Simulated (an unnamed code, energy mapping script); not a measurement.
**NaCrBr3 in a distorted perovskite structure: J from the energies of magnetic orders (octahedra turned by 12°)**

Wanted: the magnetic order of NaCrBr3 in a distorted perovskite structure, its couplings and an estimate of its ordering temperature, by PBEsol+U (3.32 eV).

Method: PBEsol with U = 3.32 eV on Cr d, ortho-atomic projectors; plane waves, U on orthogonalised atomic orbitals unless named otherwise, collinear spin, no spin–orbit coupling, in the unnamed code.

### 1. The starting structure

Symmetry: P4/mbm, No. 127, tetragonal system. Conventional cell: a = 7.184 Å, b = 7.184 Å, c = 5.193 Å, α = 90.00°, β = 90.00°, γ = 90.00°. Na has 8 Br at 3.28 to 3.59 Å nearest. Cr has 6 Br at 2.60 Å nearest. Nearest to Br lie 2 Cr at 2.60 Å and 4 Na at 3.59 Å. Nearest to Br lie 2 Cr at 2.60 Å and 2 Na at 3.28 Å. perovskite prototype, lattice guessed from radii. Farther neighbours and most contacts between anions are not listed.

Structure file:

```cif
data_structure
_symmetry_space_group_name_H-M 'P4/mbm'
_symmetry_Int_Tables_number 127
_cell_length_a 7.1842
_cell_length_b 7.1842
_cell_length_c 5.1935
_cell_angle_alpha 90.000
_cell_angle_beta 90.000
_cell_angle_gamma 90.000
_cell_volume 268.05
loop_
_atom_site_label
_atom_site_type_symbol
_atom_site_symmetry_multiplicity
_atom_site_Wyckoff_symbol
_atom_site_fract_x
_atom_site_fract_y
_atom_site_fract_z
_atom_site_occupancy
Na1 Na 2 c 0.00000 0.50000 0.50000 1
Cr1 Cr 2 a 0.00000 0.00000 0.00000 1
Br1 Br 2 b 0.00000 0.00000 0.50000 1
Br2 Br 4 g 0.30314 0.19686 0.00000 1
```

This cell was built for the study (perovskite prototype, lattice guessed from radii), not taken from an experiment; the compound need not form in this structure.

The parent cell was relaxed beforehand in the unnamed code under PBEsol with U = 3.15 eV on Cr d, ortho-atomic projectors, from parallel moments.

This cell differs from the relaxed one by: octahedra turned by 12°. The bonds from the magnetic cation to the anions keep their length, so the cell shrinks in the plane.

A Hubbard U penalises fractional filling of the shell. It raises the cost of virtual hops to the neighbours, so couplings that rest on such hops usually weaken.

### 2. Seed run in the crystal's own cell

A corrected shell can settle in several orbital fillings. One parallel run, with an occupation width a fifth wider than the orders use, therefore is to supply the occupation matrices. All orders start from them.

The input, input.yaml:

```yaml
crystal:
  lattice:
    - [5.0799966979, 5.0799966979, 0.0]
    - [-5.0799966979, 5.0799966979, 0.0]
    - [0.0, 0.0, 5.193486846]
  atoms:
    - { symbol: Na, position: [0.0, 0.5, 0.5] }
    - { symbol: Na, position: [0.5, 0.0, 0.5] }
    - { symbol: Cr, position: [0.0, 0.0, 0.0], spin: 3.0 }
    - { symbol: Cr, position: [0.5, 0.5, 0.0], spin: 3.0 }
    - { symbol: Br, position: [0.0, 0.0, 0.5] }
    - { symbol: Br, position: [0.5, 0.5, 0.5] }
    - { symbol: Br, position: [0.30313914, 0.19686086, 0.0] }
    - { symbol: Br, position: [0.69686086, 0.80313914, 0.0] }
    - { symbol: Br, position: [0.19686086, 0.69686086, 0.0] }
    - { symbol: Br, position: [0.80313914, 0.30313914, 0.0] }
magnetization:
  spin_polarized: true
kpoints:
  mp_grid: { grid: [5, 5, 7] }
hamiltonian:
  xc: pbesol
  hubbard:
    sites: [{ species: Cr, l: d, u_eff: 3.32 }]
    projectors: ortho-atomic
scf:
  occupations: { method: fermi_dirac, width: 0.06 }
output:
  eigenvalues: true
```

Run with:

```sh
dft run input.yaml --threads 4 --pin off --max-ram 8192MiB --backend cpu --events-out ev --progress --plain --runs-dir out
```

Numbers of over 12 decimals in the logs are rounded to 6 here.

Output:

```text
Engine: dft, aarch64-unknown-linux-gnu
Pseudopotentials: kind: paw
Pseudopotential: Na, paw, valence charge 9, recommended cutoff 420 eV (normal), Na.paw
Pseudopotential: Cr, paw, valence charge 14, recommended cutoff 420 eV (normal), Cr.paw
Pseudopotential: Br, paw, valence charge 7, recommended cutoff 420 eV (normal), Br.paw
Functional definition: PBEsol
  exchange = pbesol_x
  correlation = pbesol_c
Crystal: 10 atoms, lattice volume = 268.050 Å³
Basis set: ecut = 420 eV, 5217 PW (Γ)
Bands: 57, of which v1, the nominal top of the filled ones, is band 44 counted from 1 (43 counted from 0)
Symmetry: 16 space group operations
Space group: P4/mbm (ITA 127), of the structure as read, at distance tolerance 6.4e-5 Å
Magnetic group: BNS 127.387 (UNI 1047), of the structure as read, at distance tolerance 6.4e-5 Å
k-points: 24 of 175
Non-local potential: Na, projectors of the file, l = 0: 3, l = 1: 2, l = 2: 1
Non-local potential: Cr, projectors of the file, l = 0: 3, l = 1: 2, l = 2: 3, l = 3: 1
Non-local potential: Br, projectors of the file, l = 0: 2, l = 1: 2, l = 2: 2
PAW form: soft (Blöchl's): semilocal exchange-correlation on the pseudo side does not see the compensation charge
PAW frozen core: Na, regenerated for the run's functional, and the local potential with it (the file was generated under x = pbe(κ = 0.804, μ = 0.219515), c = pbe(β = 0.066725))
PAW frozen core: Cr, regenerated for the run's functional, and the local potential with it (the file was generated under x = pbe(κ = 0.804, μ = 0.219515), c = pbe(β = 0.066725))
PAW frozen core: Br, regenerated for the run's functional, and the local potential with it (the file was generated under x = pbe(κ = 0.804, μ = 0.219515), c = pbe(β = 0.066725))
PAW one-centre angular grid: Na, 110 points (default); XC on 64 Gauss nodes
PAW one-centre angular grid: Cr, 590 points (default); XC on 64 Gauss nodes
PAW one-centre angular grid: Br, 110 points (default); XC on 64 Gauss nodes
Initial density: superposition of atomic densities (chi_scale 0.1, normalization cell, long waves kept (reshape's long-wave potential 0.01 eV rms))
Starting moments: Σ|m| = 6 μB on 2 of 10 sites
Initial wavefunctions: pseudopotential atomic-orbital guess
Functional: x = pbesol(κ = 0.804, μ = 0.123457), c = pbesol(β = 0.046)
SCF iter   1: F=—  HF=-26076.065273 eV  |F-HF|=—  |Δ(HF+E_count)|=         —  Δρ=5.37e-2 (↑5.37e-2 ↓2.17e-2)  dr2=1.05e1  dr2_m=1.91e0  M=8.002 μB ∫|m|=8.767 μB  β_m=1.00  ethr=3.10e-3  ⟨swp⟩=8.0  Hψ=11625  notcnv=0  defer=20
preconditioner: auto → Kerker (q_TF=auto, 2.266 Å⁻¹)  [metal: Δε(μ)=0.100 eV  Ē_g=8.670 eV  σ=0.060 eV  W_gap=0.37  n_scr=46 (ndim 8)  ℏωp=17.0 eV  f_vac=0.001  D(μ)=1.80/eV (n_scr^D=4)]
[...]
SCF iter  17: F=-26075.148941 eV  HF=-26075.148941 eV  |F-HF|=3.27e-11  |Δ(HF+E_count)|=   7.73e-9  Δρ=3.32e-7 (↑3.32e-7 ↓2.76e-7)  dr2=3.15e-9  dr2_m=1.75e-11  M=8.000 μB ∫|m|=8.855 μB  ethr=3.95e-11  ⟨swp⟩=1.0  Hψ=6523  notcnv=0
SCF 1 converged in 17 iterations: F = -26075.148941 eV  dr2 = 3.15e-9
[...]
Symmetry: 8 space group operations
k-points: 36 of 175
[...]
Starting moments: Σ|m| = 6 μB on 2 of 10 sites; this step starts from the density that it was given
[...]
spin=Collinear: Kerker preconditioning applied to the charge; magnetization (m = ρ↑ − ρ↓) channel mixes plain (no charge-response kernel on spin).
[...]
an SCF along what the orbitals of the run's state read of its open shells (or to have them read: on a GPU, or by another smearing), with 8 of the crystal's symmetry operations given up (36 k-points in place of 24), reached no lower state that the run goes on to. This is no proof of a minimum
SCF converged after 17 iterations
an eigenvalue changed by more than its tolerance at an iteration that met the thresholds in force, so the SCF went on 1 time: the last check found none over its tolerance
Magnetization: 8.0000 μB (48.0000 up, 40.0000 down)
Absolute magnetization: 8.8417 μB (∫|ρ↑−ρ↓|, with the PAW one-centre terms)
Spin contamination: 0.2430 ħ² per cell (⟨S²⟩ above its minimum at these occupations)
Per-site moments (μB) at R_I (Å): [(0.00431453, 1.352063), (0.00431453, 1.352063), (3.685127, 1.071157), (3.685127, 1.071157), (-0.048715, 1.071157), (-0.048715, 1.071157), (-0.056120, 1.071157), (-0.056120, 1.071157), (-0.056120, 1.071157), (-0.056120, 1.071157)]
Free energy (F): -26075.148941 eV
Harris-Foulkes:  -26075.148941 eV  (|F-HF|=3.27e-11)
Internal energy: -26075.129984 eV  (E = F + TS)
E sigma→0 (E₀):  -26075.139463 eV
Entropy (-TS):   -0.018958 eV (-1.896 meV/atom)
Fermi energy:    4.650662 eV
--- Per-component energies (eV) ---
  E_band       = -1184.203910
  E_kinetic    = 1727.974274
  E_local      = -8754.810209  (includes V_loc(G=0)·N_el)
  E_nonlocal   = 831.008307
  E_hartree    = 3368.475974
  E_xc         = -1919.642871
  E_vxc        = -1072.634116  (∫ρ·V_xc dr)
  E_hubbard    = 2.498022  (on-site DFT+U / exact-exchange correction)
  E_vhub       = -10.827213  (the Hubbard potential's part of the band-sum identity)
  E_paw        = -16070.101655  (= ΣΔE_a)
  E_vpaw       = -641.868576  (= ΣTr[D̂ρ^β])
  E_aug_tail   = 0.000600  (compensation charges beyond the density's cutoff)
  E_ewald      = -5261.515434
  E_core_change = 0.983009  (= ΣΔE_core)
  E_smearing   = -0.018958  (= −TS)
  E_closure    = 0.000000  (closes the sum)
  Σ components = -26075.148941   (vs F -26075.148941, Δ=0.00e0)
--- Band table (eV; the first three rows and the last of 48) ---
  k-point 0 ↑: bands = [... 40 lower, 2.6737, 2.8189, 2.8613, 2.8613, 3.2227, 3.2227, 3.5058, 3.6382, ... 9 higher]
  k-point 1 ↑: bands = [... 40 lower, 2.6304, 2.8252, 2.8978, 2.8978, 3.2094, 3.2094, 3.6405, 3.9479, ... 9 higher]
  k-point 2 ↑: bands = [... 40 lower, 2.8332, 2.8398, 3.0658, 3.0658, 3.1839, 3.1839, 3.6461, 4.4102, ... 9 higher]
  k-point 23 ↓: bands = [... 40 lower, 8.1910, 8.3011, 8.6499, 8.7952, 8.8455, 8.8566, 8.8927, 8.9318, ... 9 higher]
Occupation matrices written to <dir>
```

The job ended after 3.4 min (4 threads of Arm Neoverse N1, shared host; peak memory 2.6 GiB; 12 min of CPU time).

This step gave:

```
final state                       : ferromagnetic
electrons in the corrected shells : 4.766, 4.766 e
largest moment                    : 3.685 μB
```

### 3. Parallel start in cell A (10 atoms)

Each cell gets its own parallel run on the same mesh, so that most of the mesh error cancels in the differences.

This run holds the same structure in another cell (a 7.184 → 5.193 Å, c 5.193 → 7.184 Å).

The input, input.yaml:

```yaml
crystal:
  lattice:
    - [0.0, 0.0, 5.193486846]
    - [5.0799966979, 5.0799966979, 0.0]
    - [-5.0799966979, 5.0799966979, 0.0]
  atoms:
    - { symbol: Na, position: [0.5, 0.0, 0.5] }
    - { symbol: Na, position: [0.5, 0.5, 0.0] }
    - { symbol: Cr, position: [0.0, 0.0, 0.0], spin: 3.0 }
    - { symbol: Cr, position: [0.0, 0.5, 0.5], spin: 3.0 }
    - { symbol: Br, position: [0.5, 0.0, 0.0] }
    - { symbol: Br, position: [0.5, 0.5, 0.5] }
    - { symbol: Br, position: [0.0, 0.30313914, 0.19686086] }
    - { symbol: Br, position: [0.0, 0.69686086, 0.80313914] }
    - { symbol: Br, position: [0.0, 0.19686086, 0.69686086] }
    - { symbol: Br, position: [0.0, 0.80313914, 0.30313914] }
magnetization:
  spin_polarized: true
kpoints:
  mp_grid: { grid: [7, 5, 5] }
hamiltonian:
  xc: pbesol
  hubbard:
    sites:
      - { species: Cr, l: d, u_eff: 3.32 }
      - { site: 2, l: d, u_eff: 3.32, starting_ns: [{ spin: up, occupation_matrix: cr3_major }, { spin: down, occupation_matrix: cr3_minor }] }
      - { site: 3, l: d, u_eff: 3.32, starting_ns: [{ spin: up, occupation_matrix: cr4_major }, { spin: down, occupation_matrix: cr4_minor }] }
    projectors: ortho-atomic
    occupation_matrices:
      cr3_major:
        matrix:
          - [0.715, 0.0, 0.0, 0.0, 0.0]
          - [0.0, 0.994, 0.0, 0.0, 0.0]
          - [0.0, 0.0, 0.994, 0.0, 0.0]
          - [0.0, 0.0, 0.0, 0.766, 0.109]
          - [0.0, 0.0, 0.0, 0.109, 0.94]
      cr3_minor:
        matrix:
          - [0.119, 0.0, 0.0, 0.0, 0.0]
          - [0.0, 0.039, 0.0, 0.0, 0.0]
          - [0.0, 0.0, 0.039, 0.0, 0.0]
          - [0.0, 0.0, 0.0, 0.111, -0.028]
          - [0.0, 0.0, 0.0, -0.028, 0.049]
      cr4_major:
        matrix:
          - [0.715, 0.0, 0.0, 0.0, 0.0]
          - [0.0, 0.994, 0.0, 0.0, 0.0]
          - [0.0, 0.0, 0.994, 0.0, 0.0]
          - [0.0, 0.0, 0.0, 0.766, -0.109]
          - [0.0, 0.0, 0.0, -0.109, 0.94]
      cr4_minor:
        matrix:
          - [0.119, 0.0, 0.0, 0.0, 0.0]
          - [0.0, 0.039, 0.0, 0.0, 0.0]
          - [0.0, 0.0, 0.039, 0.0, 0.0]
          - [0.0, 0.0, 0.0, 0.111, 0.028]
          - [0.0, 0.0, 0.0, 0.028, 0.049]
scf:
  occupations: { method: fermi_dirac, width: 0.05 }
output:
  eigenvalues: true
```

Output:

```text
[...]
Crystal: 10 atoms, lattice volume = 268.050 Å³
Basis set: ecut = 420 eV, 5217 PW (Γ)
Bands: 57, of which v1, the nominal top of the filled ones, is band 44 counted from 1 (43 counted from 0)
[... 1 set-up line left out ...]
[...]
k-points: 24 of 175
[...]
Starting moments: Σ|m| = 6 μB on 2 of 10 sites
[...]
SCF iter   1: F=—  HF=-26076.481569 eV  |F-HF|=—  |Δ(HF+E_count)|=         —  Δρ=5.17e-2 (↑5.17e-2 ↓2.21e-2)  dr2=8.84e0  dr2_m=1.94e0  M=8.000 μB ∫|m|=8.796 μB  β_m=1.00  ethr=3.10e-3  ⟨swp⟩=8.2  Hψ=11604  notcnv=0  defer=7
[...]
SCF iter  15: F=-26075.146011 eV  HF=-26075.146011 eV  |F-HF|=9.90e-9  |Δ(HF+E_count)|=   5.76e-8  Δρ=1.19e-6 (↑1.19e-6 ↓1.18e-6)  dr2=1.83e-8  dr2_m=5.83e-11  M=8.000 μB ∫|m|=8.855 μB  ethr=1.14e-10  ⟨swp⟩=2.4  Hψ=5720  notcnv=0
SCF 1 converged in 15 iterations: F = -26075.146011 eV  dr2 = 1.83e-8
[...]
SCF converged after 15 iterations
Magnetization: 8.0000 μB (48.0000 up, 40.0000 down)
Absolute magnetization: 8.8420 μB (∫|ρ↑−ρ↓|, with the PAW one-centre terms)
[...]
Per-site moments (μB) at R_I (Å): [(0.00432129, 1.352063), (0.00432129, 1.352063), (3.685185, 1.071157), (3.685185, 1.071157), (-0.048761, 1.071157), (-0.048761, 1.071157), (-0.056123, 1.071157), (-0.056123, 1.071157), (-0.056123, 1.071157), (-0.056123, 1.071157)]
Free energy (F): -26075.146011 eV
[...]
Internal energy: -26075.132505 eV  (E = F + TS)
E sigma→0 (E₀):  -26075.139258 eV
Entropy (-TS):   -0.013506 eV (-1.351 meV/atom)
Fermi energy:    4.650832 eV
[...]
--- Specified on-site occupations, and those of the state reported ---
  electrons in the specified blocks: 9.5320 specified, 9.5323 found
  site 3 (l=d) ↑: largest change of an orbital's occupation 0.0009; electrons 4.4090 specified, 4.4086 found; spectral distance 0.0011
[...]
site 3 (l=d) ↓: largest change of an orbital's occupation 0.0006; electrons 0.3570 specified, 0.3575 found; spectral distance 0.0008
[...]
--- Band table (eV; the first three rows and the last of 48) ---
  k-point 0 ↑: bands = [... 40 lower, 2.6736, 2.8192, 2.8614, 2.8614, 3.2226, 3.2226, 3.5076, 3.6367, ... 9 higher]
  k-point 1 ↑: bands = [... 40 lower, 2.6453, 2.7017, 2.7447, 3.0240, 3.1675, 3.1808, 3.5636, 3.6681, ... 9 higher]
  k-point 2 ↑: bands = [... 40 lower, 2.7457, 2.8945, 2.9024, 3.0081, 3.0113, 3.0666, 3.6098, 3.6437, ... 9 higher]
  k-point 23 ↓: bands = [... 40 lower, 8.1917, 8.3017, 8.6498, 8.7952, 8.8455, 8.8566, 8.8936, 8.9327, ... 9 higher]
Occupation matrices written to <dir>
```

The job ended after 40 s (4 threads; peak memory 1.1 GiB; 2.4 min of CPU time).

Spin moment in the sphere by atom:

```csv
atom,spin moment in the sphere (μB)
Na1,0.00
Na2,0.00
Cr3,3.69
Cr4,3.69
Br5,-0.05
Br6,-0.05
Br7,-0.06
Br8,-0.06
Br9,-0.06
Br10,-0.06
```

The run ends ferromagnetic.

### 4. Run 2 (compensated +−; cell A, 10 atoms)

This order reverses 4 of the 4 neighbours at 5.08 Å, counted for an average magnetic atom.

input.yaml: that of step 3 with these lines changed.

```diff
@@ -9,3 +9,3 @@
     - { symbol: Cr, position: [0.0, 0.0, 0.0], spin: 3.0 }
-    - { symbol: Cr, position: [0.0, 0.5, 0.5], spin: 3.0 }
+    - { symbol: Cr, position: [0.0, 0.5, 0.5], spin: -3.0 }
     - { symbol: Br, position: [0.5, 0.0, 0.0] }
@@ -26,3 +26,3 @@
       - { site: 2, l: d, u_eff: 3.32, starting_ns: [{ spin: up, occupation_matrix: cr3_major }, { spin: down, occupation_matrix: cr3_minor }] }
-      - { site: 3, l: d, u_eff: 3.32, starting_ns: [{ spin: up, occupation_matrix: cr4_major }, { spin: down, occupation_matrix: cr4_minor }] }
+      - { site: 3, l: d, u_eff: 3.32, starting_ns: [{ spin: up, occupation_matrix: cr4_minor }, { spin: down, occupation_matrix: cr4_major }] }
     projectors: ortho-atomic
```

Output:

```text
[...]
Crystal: 10 atoms, lattice volume = 268.050 Å³
Basis set: ecut = 420 eV, 5217 PW (Γ)
Bands: 57, of which v1, the nominal top of the filled ones, is band 44 counted from 1 (43 counted from 0)
[... 1 set-up line left out ...]
[...]
k-points: 28 of 175
[...]
Starting moments: Σ|m| = 6 μB on 2 of 10 sites
Starting magnetic order: altermagnet, g-wave, planar spin-momentum locking; spin-degenerate planes through Γ normal to [0 0 1], [0 1 -1], [0 1 0], [0 1 1] of the run's lattice
[...]
SCF iter   1: F=—  HF=-26076.036795 eV  |F-HF|=—  |Δ(HF+E_count)|=         —  Δρ=3.95e-2 (↑3.95e-2 ↓3.95e-2)  dr2=9.28e0  dr2_m=1.83e0  M=-0.000 μB ∫|m|=8.550 μB  β_m=1.00  ethr=3.10e-3  ⟨swp⟩=6.3  Hψ=12694  notcnv=0  defer=135
[...]
SCF iter  15: F=—  HF=-26074.980391 eV  |F-HF|=—  |Δ(HF+E_count)|=   2.37e-2  Δρ=1.40e-2 (↑1.33e-2 ↓1.40e-2)  dr2=2.75e0  dr2_m=4.36e-2  M=1.136 μB ∫|m|=8.470 μB  β_m=0.30  ethr=3.63e-5  ⟨swp⟩=1.1  Hψ=2969  notcnv=0  defer=248
[...]
spin-set hold released at iteration 15 (site moments' squared step at or under half its running peak, from the soft ceiling on): the magnetisation degrees of freedom join the quasi-Newton model from the next iteration; the mixer history was flushed
SCF iter  16: F=—  HF=-26074.657277 eV  |F-HF|=—  |Δ(HF+E_count)|=   3.23e-1  Δρ=7.85e-3 (↑6.03e-3 ↓7.85e-3)  dr2=9.51e-2  dr2_m=7.47e-2  M=0.669 μB ∫|m|=8.477 μB  β_m=0.30  ethr=3.63e-5  ⟨swp⟩=4.3  Hψ=7026  notcnv=0  defer=253
[...]
SCF iter  51: F=—  HF=-26074.703321 eV  |F-HF|=—  |Δ(HF+E_count)|=   3.74e-5  Δρ=8.50e-5 (↑8.50e-5 ↓1.99e-5)  dr2=2.49e-5  dr2_m=4.59e-6  M=0.549 μB ∫|m|=8.452 μB  ethr=2.12e-8  ⟨swp⟩=3.9  Hψ=11020  notcnv=0
[...]
iteration 51: the SCF's residuals had fallen too slowly under its mixing. It goes on by minimising its free energy, and can end on another state than longer mixing would; under `scf.algorithm: density_mixing` no SCF does so, but by `scf.convergence.dm_fallback`
SCF iter  52: F=—  HF=-26074.705395 eV  |F-HF|=—  |Δ(HF+E_count)|=   2.07e-3  Δρ=5.15e-4 (↑5.15e-4 ↓2.58e-4)  dr2=1.43e-3  dr2_m=1.19e-4  M=0.565 μB ∫|m|=8.432 μB  ethr=2.12e-8  ⟨swp⟩=8.9  Hψ=21906  notcnv=0
[...]
SCF iter  56: F=-26074.705685 eV  HF=-26074.705685 eV  |F-HF|=3.48e-8  |Δ(HF+E_count)|=  1.89e-10  Δρ=2.97e-6 (↑2.97e-6 ↓1.21e-6)  dr2=3.08e-8  dr2_m=4.08e-9  M=0.555 μB ∫|m|=8.413 μB  ethr=3.54e-11  ⟨swp⟩=1.1  Hψ=10249  notcnv=0
SCF 1 converged in 56 iterations: F = -26074.705685 eV  dr2 = 3.08e-8
[...]
SCF converged after 56 iterations
Magnetization: 0.5546 μB (44.2773 up, 43.7227 down)
Absolute magnetization: 8.4075 μB (∫|ρ↑−ρ↓|, with the PAW one-centre terms)
[...]
Per-site moments (μB) at R_I (Å): [(-1.9544912156915346e-5, 1.352063), (-1.9544912157342136e-5, 1.352063), (3.753085, 1.071157), (-3.418801, 1.071157), (-0.042598, 1.071157), (0.015734, 1.071157), (0.030036, 1.071157), (0.030036, 1.071157), (0.030036, 1.071157), (0.030036, 1.071157)]
Free energy (F): -26074.705685 eV
[...]
Internal energy: -26074.691778 eV  (E = F + TS)
E sigma→0 (E₀):  -26074.698732 eV
Entropy (-TS):   -0.013906 eV (-1.391 meV/atom)
Fermi energy:    4.759164 eV
[...]
--- Specified on-site occupations, and those of the state reported ---
  electrons in the specified blocks: 9.5320 specified, 9.4432 found
[...]
--- Band table (eV; the first three rows and the last of 56) ---
  k-point 0 ↑: bands = [... 40 lower, 2.8473, 2.8473, 2.8574, 4.3111, 4.3218, 6.8023, 7.6265, 7.7400, ... 9 higher]
  k-point 1 ↑: bands = [... 40 lower, 2.8767, 2.9550, 3.0839, 4.3344, 4.4438, 7.1071, 7.6131, 7.7726, ... 9 higher]
  k-point 2 ↑: bands = [... 40 lower, 2.9563, 3.0636, 3.2114, 4.3453, 4.6332, 7.4019, 7.6842, 7.7807, ... 9 higher]
  k-point 27 ↓: bands = [... 40 lower, 2.8687, 3.1177, 3.1819, 4.9519, 5.0424, 8.7638, 8.9406, 8.9871, ... 9 higher]
Occupation matrices written to <dir>
```

Run time: 5.9 min. Hardware: 4 threads; peak memory 2.2 GiB; 21 min of CPU time.

Spin moment in the sphere by atom:

```csv
atom,spin moment in the sphere (μB)
Na1,0.00
Na2,0.00
Cr3,3.75
Cr4,-3.42
Br5,-0.04
Br6,0.02
Br7,0.03
Br8,0.03
Br9,0.03
Br10,0.03
```

The run ends ferrimagnetic, 220.26 meV a magnetic atom above the parallel order of its cell, a difference that unlike orbital or electronic states can set, not exchange alone (energies taken at zero occupation width, not the printed F).

### 5. From energies to couplings

Each energy difference is a sum of couplings weighted by the pairs that the order reverses. A few near shells are fitted to the differences by least squares. Energies are those extrapolated to zero occupation width, not the free energies F.

The orders that converged (zero: parallel moments in the same cell):

```csv
order,atoms,energy (meV a magnetic atom),moments (μB),moments kept as typed,opposed neighbours at 5.08 Å
parallel,10,0.00,3.69,yes,0
compensated +−,10,220.26,3.42 to 3.75,yes,4
```

Fitted to E = −Σ J e·e over ordered pairs of unit vectors (J > 0 favours parallel moments):

```csv
pair,distance (Å),neighbours,J (meV)
Cr–Cr,5.08,4,27.5
```

### 6. Summary of results

```yaml
couplings: not to be trusted
```

In words: Between the runs the occupations of the corrected shell change by more than 0.2 electrons in one orbital, or the parallel runs differ in their moments. Whether a run was caught in another orbital state or the shell answers to the reversal itself, the energy differences hold more than the exchange of fixed moments, so a Heisenberg reading is in doubt. The cell was built from a prototype and relaxed before the change was imposed without further relaxation; a distortion that needs a larger cell, or another structure that the compound may prefer, is not captured.

[Logs and program files are shortened in this print: banners, set-up blocks, solver, clock and traceback lines can be left out without a mark of their own.]

[Logs are printed without paths, hosts, clocks, repeated set-up lines and the standing remarks that a program may print on its own settings, such as how far it seeks lower states.]

[Hosts, paths, dates, database ids (printed as entryN), source tags and the programs' standing remarks are cut or masked in the printed files.]

[Where a cell is said to come from a database of computed structures, the database is the Materials Project.]
